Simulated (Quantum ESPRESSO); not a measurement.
# Carriers in Sr2SeS (invented, CuAu-ordered zincblende type), part 2 of 6

How do electrons and holes move in Sr2SeS (invented, CuAu-ordered zincblende type)? Find the band edges, their curvature and the transport coefficients against doping.

Quantum ESPRESSO 7.5; DFT LDA, scalar-relativistic, plane waves, GBRV ultrasoft pseudopotentials.

So far, gap on the ground-state mesh (eV): step 2 (a first look on a coarse mesh) 2.38.

## Step 3: Relaxation

Gaps and masses hang on the geometry, which is therefore relaxed at this level first.

The input, relax.in:

```
 &control
    calculation='vc-relax',
    prefix='x',
    outdir='./tmp',
    pseudo_dir='./pseudo',
    tprnfor=.true.,
    tstress=.true.,
    forc_conv_thr=2.0d-05,
    etot_conv_thr=1.0d-07,
    nstep=40,
 /
 &system
    ibrav=0,
    nat=4,
    ntyp=3,
    ecutwfc=40.0,
    ecutrho=240.0,
    occupations='fixed',
    nbnd=18,
 /
 &electrons
    conv_thr=1.0d-11,
    mixing_beta=0.7,
    electron_maxstep=100,
 /
 &ions
 /
 &cell
    press_conv_thr=0.1,
 /
ATOMIC_SPECIES
 S      32.0600  S.upf
 Se     78.9710  Se.upf
 Sr     87.6200  Sr.upf
CELL_PARAMETERS angstrom
     4.939800000    0.000000000    0.000000000
     0.000000000    4.939800000    0.000000000
     0.000000000    0.000000000    6.985940000
ATOMIC_POSITIONS crystal
 S      0.000000000   0.000000000   0.000000000
 Se     0.500000000   0.500000000   0.500000000
 Sr     0.000000000   0.500000000   0.250000000
 Sr     0.500000000   0.000000000   0.750000000
K_POINTS automatic
 6 6 4 0 0 0
```

Launch:

```
$ OMP_NUM_THREADS=1 mpirun -n 4 pw.x -nk 4 -in relax.in > relax.out
```

The log of the run:

```text
[banner, memory and clock lines left out]
Program PWSCF v.7.5

     Message from routine setup:
     using ibrav=0 with symmetry is DISCOURAGED, use correct ibrav instead

     G-vector sticks info

     bravais-lattice index     =            0
     lattice parameter (alat)  =       9.3349  a.u.
     unit-cell volume          =    1150.3770 (a.u.)^3
     number of atoms/cell      =            4
     number of atomic types    =            3
     number of electrons       =        32.00
     number of Kohn-Sham states=           18
     kinetic-energy cutoff     =      40.0000  Ry
     charge density cutoff     =     240.0000  Ry
     scf convergence threshold =      1.0E-11
     mixing beta               =       0.7000
     number of iterations used =            8  plain     mixing
     energy convergence thresh.=      1.0E-07
     force convergence thresh. =      2.0E-05
     press convergence thresh. =      1.0E-01
     Exchange-correlation= SLA  PZ   NOGX NOGC
                           (   1   1   0   0   0   0   0)
     nstep                     =           40

     celldm(1)=   9.334869  celldm(2)=   0.000000  celldm(3)=   0.000000
     celldm(4)=   0.000000  celldm(5)=   0.000000  celldm(6)=   0.000000

     crystal axes: (cart. coord. in units of alat)
               a(1) = (   1.000000   0.000000   0.000000 )
               a(2) = (   0.000000   1.000000   0.000000 )
               a(3) = (   0.000000   0.000000   1.414215 )

     reciprocal axes: (cart. coord. in units 2 pi/alat)
               b(1) = (  1.000000  0.000000  0.000000 )
               b(2) = (  0.000000  1.000000  0.000000 )
               b(3) = (  0.000000  0.000000  0.707106 )

     PseudoPot. # 1 for S  read from file:
     ./pseudo/S.upf
     Pseudo is Ultrasoft + core correction, Zval =  6.0
     Using radial grid of  907 points,  6 beta functions with:
                l(1) =   0
                l(2) =   0
                l(3) =   1
                l(4) =   1
                l(5) =   2
                l(6) =   2
     Q(r) pseudized with  8 coefficients,  rinner =    1.300   1.300   1.300
                                                       1.300   1.300

     PseudoPot. # 2 for Se read from file:
     ./pseudo/Se.upf
     Pseudo is Ultrasoft + core correction, Zval =  6.0
     Using radial grid of  877 points,  6 beta functions with:
                l(1) =   0
                l(2) =   0
                l(3) =   1
                l(4) =   1
                l(5) =   2
                l(6) =   2
     Q(r) pseudized with  8 coefficients,  rinner =    1.300   1.300   1.300
                                                       1.300   1.300

     PseudoPot. # 3 for Sr read from file:
     ./pseudo/Sr.upf
     Pseudo is Ultrasoft + core correction, Zval = 10.0
     Using radial grid of  883 points,  6 beta functions with:
                l(1) =   0
                l(2) =   0
                l(3) =   1
                l(4) =   1
[...]
Q(r) pseudized with  6 coefficients,  rinner =    1.400   1.400   1.400
                                                       1.400   1.400

     atomic species   valence    mass     pseudopotential
     S                 6.00    32.06000     S ( 1.00)
     Se                6.00    78.97100     Se( 1.00)
     Sr               10.00    87.62000     Sr( 1.00)

      8 Sym. Ops. (no inversion) found

   Cartesian axes

     site n.     atom                  positions (alat units)
         1        S      tau(   1) = (   0.0000000   0.0000000   0.0000000  )
         2        Se     tau(   2) = (   0.5000000   0.5000000   0.7071076  )
         3        Sr     tau(   3) = (   0.0000000   0.5000000   0.3535538  )
         4        Sr     tau(   4) = (   0.5000000   0.0000000   1.0606614  )

     number of k points=    30
                       cart. coord. in units 2pi/alat
        k(    1) = (   0.0000000   0.0000000   0.0000000), wk =   0.0138889
        k(    2) = (   0.0000000   0.0000000   0.1767765), wk =   0.0277778
        k(    3) = (   0.0000000   0.0000000  -0.3535530), wk =   0.0138889
        k(    4) = (   0.0000000   0.1666667   0.0000000), wk =   0.0555556
        k(    5) = (   0.0000000   0.1666667   0.1767765), wk =   0.1111111
        k(    6) = (   0.0000000   0.1666667  -0.3535530), wk =   0.0555556
        k(    7) = (   0.0000000   0.3333333   0.0000000), wk =   0.0555556
        k(    8) = (   0.0000000   0.3333333   0.1767765), wk =   0.1111111
        k(    9) = (   0.0000000   0.3333333  -0.3535530), wk =   0.0555556
        k(   10) = (   0.0000000  -0.5000000   0.0000000), wk =   0.0277778
        k(   11) = (   0.0000000  -0.5000000   0.1767765), wk =   0.0555556
        k(   12) = (   0.0000000  -0.5000000  -0.3535530), wk =   0.0277778
        k(   13) = (   0.1666667   0.1666667   0.0000000), wk =   0.0555556
        k(   14) = (   0.1666667   0.1666667   0.1767765), wk =   0.1111111
        k(   15) = (   0.1666667   0.1666667  -0.3535530), wk =   0.0555556
        k(   16) = (   0.1666667   0.3333333   0.0000000), wk =   0.1111111
[...]
Dense  grid:    72125 G-vectors     FFT dimensions: (  48,  48,  72)

     Smooth grid:    39337 G-vectors     FFT dimensions: (  40,  40,  54)

     Check: negative core charge=   -0.000003

     Initial potential from superposition of free atoms

     starting charge      31.9458, renormalised to      32.0000

     negative rho (up, down):  1.245E-01 0.000E+00
     Starting wfcs are   34 randomized atomic wfcs

     per-process dynamical memory:    68.0 Mb

     Self-consistent Calculation

     iteration #  1     ecut=    40.00 Ry     beta= 0.70
     Davidson diagonalization with overlap
     ethr =  1.00E-02,  avg # of iterations =  2.0

     negative rho (up, down):  1.263E-01 0.000E+00

     total energy              =    -207.97732516 Ry
     estimated scf accuracy    <       0.52885994 Ry

     iteration #  2     ecut=    40.00 Ry     beta= 0.70
     Davidson diagonalization with overlap
     ethr =  1.65E-03,  avg # of iterations =  3.4

     negative rho (up, down):  1.280E-01 0.000E+00

     total energy              =    -208.13140855 Ry
     estimated scf accuracy    <       0.35657625 Ry

     iteration #  3     ecut=    40.00 Ry     beta= 0.70
     Davidson diagonalization with overlap
     ethr =  1.11E-03,  avg # of iterations =  2.0

     negative rho (up, down):  1.286E-01 0.000E+00

     total energy              =    -208.19505433 Ry
     estimated scf accuracy    <       0.00887190 Ry

     iteration #  4     ecut=    40.00 Ry     beta= 0.70
     Davidson diagonalization with overlap
[...]
k(   29) = (  -0.5259585  -0.5259585   0.1858779), wk =   0.0277778
        k(   30) = (  -0.5259585  -0.5259585  -0.3717557), wk =   0.0138889

     Dense  grid:    61997 G-vectors     FFT dimensions: (  45,  45,  64)

     Smooth grid:    33807 G-vectors     FFT dimensions: (  36,  36,  54)

     Check: negative core charge=   -0.000003

     Initial potential from superposition of free atoms

     starting charge      31.9458, renormalised to      32.0000

[...]
Starting wfcs are   34 randomized atomic wfcs

     per-process dynamical memory:    60.2 Mb

     Self-consistent Calculation

[...]
c_bands:  1 eigenvalues not converged
     c_bands:  1 eigenvalues not converged
[...]
total energy              =    -208.22891824 Ry
[...]
iteration # 10     ecut=    40.00 Ry     beta= 0.70
     Davidson diagonalization with overlap
     ethr =  4.03E-09,  avg # of iterations =  3.5

[...]
total energy              =    -208.22891843 Ry
     estimated scf accuracy    <       0.00000021 Ry

     iteration # 11     ecut=    40.00 Ry     beta= 0.70
     Davidson diagonalization with overlap
     ethr =  6.49E-10,  avg # of iterations =  4.7

[...]
total energy              =    -208.22891857 Ry
     estimated scf accuracy    <       0.00000002 Ry

     iteration # 12     ecut=    40.00 Ry     beta= 0.70
     Davidson diagonalization with overlap
     ethr =  4.81E-11,  avg # of iterations =  4.6

     negative rho (up, down):  1.322E-01 0.000E+00

     total energy              =    -208.22891858 Ry
     estimated scf accuracy    <          2.1E-09 Ry

     iteration # 13     ecut=    40.00 Ry     beta= 0.70
     Davidson diagonalization with overlap
     ethr =  6.52E-12,  avg # of iterations =  3.9

     negative rho (up, down):  1.322E-01 0.000E+00

     total energy              =    -208.22891858 Ry
     estimated scf accuracy    <          9.1E-11 Ry

     iteration # 14     ecut=    40.00 Ry     beta= 0.70
     Davidson diagonalization with overlap
     ethr =  2.86E-13,  avg # of iterations =  6.1

     negative rho (up, down):  1.322E-01 0.000E+00

     total energy              =    -208.22891858 Ry
     estimated scf accuracy    <          1.7E-11 Ry

     iteration # 15     ecut=    40.00 Ry     beta= 0.70
     Davidson diagonalization with overlap
     ethr =  1.00E-13,  avg # of iterations =  2.4

     negative rho (up, down):  1.322E-01 0.000E+00

     total energy              =    -208.22891858 Ry
     estimated scf accuracy    <          4.3E-13 Ry

     iteration # 16     ecut=    40.00 Ry     beta= 0.70
     Davidson diagonalization with overlap
     ethr =  1.00E-13,  avg # of iterations =  1.0

     negative rho (up, down):  1.322E-01 0.000E+00

     total energy              =    -208.22891858 Ry
     estimated scf accuracy    <          2.9E-13 Ry

     iteration # 17     ecut=    40.00 Ry     beta= 0.70
     Davidson diagonalization with overlap
     ethr =  1.00E-13,  avg # of iterations =  1.0

     negative rho (up, down):  1.322E-01 0.000E+00

     End of self-consistent calculation

          k = 0.0000 0.0000 0.0000 (  4185 PWs)   bands (ev):

[...]
k = 0.0000 0.0000 0.1859 (  4209 PWs)   bands (ev):

[...]
k = 0.0000 0.0000-0.3718 (  4170 PWs)   bands (ev):

[...]
k =-0.0000 0.1753 0.0000 (  4210 PWs)   bands (ev):

[...]
k =-0.0000 0.1753 0.1859 (  4218 PWs)   bands (ev):

[...]
k =-0.0000 0.1753-0.3718 (  4200 PWs)   bands (ev):

[...]
k =-0.0000 0.3506 0.0000 (  4230 PWs)   bands (ev):

[...]
k =-0.0000 0.3506 0.1859 (  4225 PWs)   bands (ev):

[...]
k =-0.0000 0.3506-0.3718 (  4208 PWs)   bands (ev):

[...]
k = 0.0000-0.5260 0.0000 (  4238 PWs)   bands (ev):

[...]
k = 0.0000-0.5260 0.1859 (  4220 PWs)   bands (ev):

[...]
k = 0.0000-0.5260-0.3718 (  4240 PWs)   bands (ev):

[...]
k = 0.1753 0.1753 0.0000 (  4223 PWs)   bands (ev):

[...]
k = 0.1753 0.1753 0.1859 (  4219 PWs)   bands (ev):

[...]
k = 0.1753 0.1753-0.3718 (  4204 PWs)   bands (ev):

[...]
k = 0.1753 0.3506 0.0000 (  4234 PWs)   bands (ev):

[...]
k = 0.1753 0.3506 0.1859 (  4227 PWs)   bands (ev):

[...]
k = 0.1753 0.3506-0.3718 (  4220 PWs)   bands (ev):

[...]
k = 0.1753-0.5260 0.0000 (  4226 PWs)   bands (ev):

[...]
k = 0.1753-0.5260 0.1859 (  4214 PWs)   bands (ev):

[...]
k = 0.1753-0.5260-0.3718 (  4236 PWs)   bands (ev):

[...]
k = 0.3506 0.3506 0.0000 (  4234 PWs)   bands (ev):

[...]
k = 0.3506 0.3506 0.1859 (  4225 PWs)   bands (ev):

[...]
6.4355   6.7793

          k = 0.3506 0.3506-0.3718 (  4234 PWs)   bands (ev):

[...]
6.7219   7.0057

          k = 0.3506-0.5260 0.0000 (  4234 PWs)   bands (ev):

[...]
6.2311   6.4428

          k = 0.3506-0.5260 0.1859 (  4240 PWs)   bands (ev):

[...]
6.3568   6.5814

          k = 0.3506-0.5260-0.3718 (  4228 PWs)   bands (ev):

   -30.2575 -30.2575 -12.5359 -12.5335 -12.4270 -12.3881 -12.3768 -12.3641
    -7.1128  -6.7375   1.9103   2.0326   2.1473   2.3416   2.6987   2.7768
     6.4945   6.7397

          k =-0.5260-0.5260 0.0000 (  4200 PWs)   bands (ev):

   -30.2570 -30.2570 -12.5689 -12.5558 -12.4023 -12.3847 -12.3847 -12.3642
    -7.0870  -6.7042   1.4863   1.4863   2.7635   2.8185   2.8185   2.8586
     6.1230   6.3019

          k =-0.5260-0.5260 0.1859 (  4256 PWs)   bands (ev):

   -30.2570 -30.2570 -12.5554 -12.5481 -12.4166 -12.3851 -12.3851 -12.3723
    -7.0864  -6.7038   1.6484   1.6484   2.6011   2.6011   2.7559   2.8554
     6.1735   6.3639

          k =-0.5260-0.5260-0.3718 (  4296 PWs)   bands (ev):

   -30.2570 -30.2570 -12.5397 -12.5383 -12.4344 -12.3855 -12.3855 -12.3813
    -7.0859  -6.7035   1.9734   1.9734   2.2221   2.2221   2.7485   2.8521
     6.2258   6.4282

     highest occupied, lowest unoccupied level (ev):     2.8832    5.4793

!    total energy              =    -208.22891858 Ry
     estimated scf accuracy    <          7.0E-14 Ry

     The total energy is the sum of the following terms:
     one-electron contribution =     -55.98442160 Ry
     hartree contribution      =      36.62842632 Ry
     xc contribution           =     -74.28588346 Ry
     ewald contribution        =    -114.58703985 Ry

     convergence has been achieved in  17 iterations

     negative rho (up, down):  1.322E-01 0.000E+00

     Forces acting on atoms (cartesian axes, Ry/au):

     atom    1 type  1   force =     0.00000000    0.00000000    0.00000000
     atom    2 type  2   force =     0.00000000    0.00000000    0.00000000
     atom    3 type  3   force =     0.00000000    0.00000000   -0.00000425
     atom    4 type  3   force =     0.00000000    0.00000000    0.00000425

     Total force =     0.000006     Total SCF correction =     0.000000

     Computing stress (Cartesian axis) and pressure

     negative rho (up, down):  1.322E-01 0.000E+00
          total   stress  (Ry/bohr**3)                   (kbar)     P=       -0.15
  -0.00000074   0.00000000   0.00000000           -0.11        0.00        0.00
   0.00000000  -0.00000074   0.00000000            0.00       -0.11        0.00
   0.00000000   0.00000000  -0.00000164            0.00        0.00       -0.24

     XML data file, charge density, pseudopotentials, collected wavefunctions
```

The job ended after 3.8 min (4 MPI ranks of Arm Neoverse V1, shared host; peak memory 0.16 GiB).

Step by step:

```
step  energy less that of the first step (eV)  largest force (eV/Å)  volume (Å³)
   1                                   0.0000                0.4439       170.47
   2                                  -0.0833                0.4116       167.16
   3                                  -0.1906                0.3553       162.28
   4                                  -0.3073                0.2513       155.15
   5                                  -0.3645                0.0410       144.86
   6                                  -0.3663                0.0650       146.40
   7                                  -0.3664                0.0542       146.37
   8                                  -0.3666                0.0377       146.40
   9                                  -0.3668                0.0131       146.47
  10                                  -0.3668                0.0000       146.51
  11                                  -0.3668                0.0000       146.51
  12                                  -0.3645                0.0001       146.51
```

```csv
"conventional cell, symmetrised",before,after,change
a (Å),4.940,4.696,-4.9 %
b (Å),4.940,4.696,-4.9 %
c (Å),6.986,6.644,-4.9 %
volume (Å³/atom),42.62,36.63,-14.1 %
```

The atoms that moved most (Å, as changes of fractional coordinates times the final cell):

```
atom     dx     dy      dz  length
 Sr4  0.000  0.000   0.080   0.080
 Sr3  0.000  0.000  -0.080   0.080
```

Final coordinates:

```cif
data_structure
_symmetry_space_group_name_H-M 'P 1'
_symmetry_Int_Tables_number 1
_cell_length_a 4.6960
_cell_length_b 4.6960
_cell_length_c 6.6439
_cell_angle_alpha 90.000
_cell_angle_beta 90.000
_cell_angle_gamma 90.000
_cell_volume 146.51
loop_
_atom_site_label
_atom_site_type_symbol
_atom_site_fract_x
_atom_site_fract_y
_atom_site_fract_z
_atom_site_occupancy
S1 S 0.00000 0.00000 0.00000 1
Se2 Se 0.50000 0.50000 0.50000 1
Sr3 Sr 0.00000 0.50000 0.23792 1
Sr4 Sr 0.50000 0.00000 0.76208 1
```

This step gave:

```yaml
free_energy: -2833.0988 eV
energy_per_atom: -708.2747 eV
volume_per_atom: 36.63 Å³
pressure: -0.01533 GPa
gap_on_the_ground_state_mesh: 2.596 eV
```

The relaxation ends with a largest force of 1.1e-4 eV/Å.

(Continued in part 3 of 6.)

[Launcher and loader lines and one remark on files are left out of these logs.]

[Logs are printed without paths, hosts, clocks, repeated set-up lines and the standing remarks that a program may print on its own settings, such as how far it seeks lower states.]

[Hosts, paths, dates, database ids (printed as entryN), source tags and the programs' standing remarks are cut or masked in the printed files.]
